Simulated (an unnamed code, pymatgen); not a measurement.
## Zr2SnB: calculated diffraction lines

```cif
data_sample
_cell_length_a 3.47590
_cell_length_b 3.47590
_cell_length_c 14.89842
_cell_angle_alpha 90.0000
_cell_angle_beta 90.0000
_cell_angle_gamma 120.0000
_space_group_name_H-M_alt 'P6_3/mmc'
_space_group_IT_number 194
loop_
_space_group_symop_operation_xyz
  'x,y,z'
  '-x,-y,-z'
  'x-y,x,z+1/2'
  '-x+y,-x,-z+1/2'
  '-y,x-y,z'
  'y,-x+y,-z'
  '-x,-y,z+1/2'
  'x,y,-z+1/2'
  '-x+y,-x,z'
  'x-y,x,-z'
  'y,-x+y,z+1/2'
  '-y,x-y,-z+1/2'
  '-y,-x,-z+1/2'
  'y,x,z+1/2'
  '-x,-x+y,-z'
  'x,x-y,z'
  '-x+y,y,-z+1/2'
  'x-y,-y,z+1/2'
  'y,x,-z'
  '-y,-x,z'
  'x,x-y,-z+1/2'
  '-x,-x+y,z+1/2'
  'x-y,-y,-z'
  '-x+y,y,z'
loop_
_atom_site_label
_atom_site_type_symbol
_atom_site_fract_x
_atom_site_fract_y
_atom_site_fract_z
_atom_site_occupancy
  Sn1 Sn 0.666667 0.333333 0.250000 1
  Zr1 Zr 0.666667 0.333333 0.91335 1
  B1 B 0.000000 0.000000 0.500000 1
```

A made-up structure: cell and coordinates come from a PBE relaxation of a made-up starting structure.

Q: Which lines appear with neutrons of λ = 1.909 Å (absorption by B left out) between 10° and 90°, and how strong are they (all lines; no thermal factor)?

```
2θ (°)   d (Å)      I     hkl
14.724  7.4492   13.5     002
29.698  3.7246    1.2     004
36.974  3.0102    5.2     100
37.749  2.9506    0.4     101
39.997  2.7910    9.5     102
43.529  2.5742  100.0     103
45.213  2.4831   11.3     006
48.121  2.3412   10.5     104
53.581  2.1177    0.0     105
59.776  1.9155   45.2     106
61.666  1.8623    1.3     008
66.626  1.7380   53.6     110
66.630  1.7378    0.9     107
68.660  1.6925    5.0     112
74.126  1.5837    3.1     108
74.610  1.5749    1.6     114
78.717  1.5051    1.6     200
79.197  1.4975    0.1     201
79.684  1.4898    1.6  0 0 10
80.630  1.4753    3.3     202
82.301  1.4505   38.3     109
83.006  1.4404   38.8     203
84.191  1.4238   27.8     116
86.313  1.3955    4.7     204
```

The strongest lines are 103 at 43.53°, 110 at 66.63° and 106 at 59.78°. These are simulated lines (pymatgen; kinematic powder neutron diffraction, constant wavelength, bound coherent scattering lengths of natural elements, Lorentz factor 1/(sin² θ cos θ), nuclear scattering alone).

Intensity goes as |F|² × multiplicity × Lorentz factor, with F = Σ b exp(−B s²) × Σ exp 2πi(hx + ky + lz) over the elements, s = sin θ/λ (b in fm):

| hkl | s (Å⁻¹) | Sn: b·T × phase sum | Zr: b·T × phase sum | B: b·T × phase sum | abs F | m | L | I |
| --- | --- | --- | --- | --- | --- | --- | --- | --- |
| 103 | 0.194 | 6.22 × (-1.73) | 7.16 × (-3.46) | 5.30 × (0.00) | 35.5 | 12 | 7.8 | 100.0 |
| 008 | 0.268 | 6.22 × (2.00) | 7.16 × (-1.40) | 5.30 × (2.00) | 13.0 | 2 | 4.4 | 1.3 |
| 105 | 0.236 | 6.22 × (1.73) | 7.16 × (-1.41) | 5.30 × (0.00) | 0.7 | 12 | 5.5 | 0.0 |

For 103, |F| is 69 % of what all atoms in phase would give; for 105 it is 1 %.

Measured cost of the runs behind these results (Zr2SnB), all on 4 threads of AMD EPYC 7B13 (Zen 3), shared host:

| program | run | level | atoms | k-mesh | cutoff | wall time |
| --- | --- | --- | --- | --- | --- | --- |
| pymatgen | neutron powder pattern | – | – | – | – | 1.6 s |
| unnamed code | cell relaxation | PBE | 8 | 9×9×2 | 420 eV | 12 s |

[Logs are printed without paths, hosts, clocks, repeated set-up lines and the standing remarks that a program may print on its own settings, such as how far it seeks lower states.]

[A formula made up here can match a known compound.]
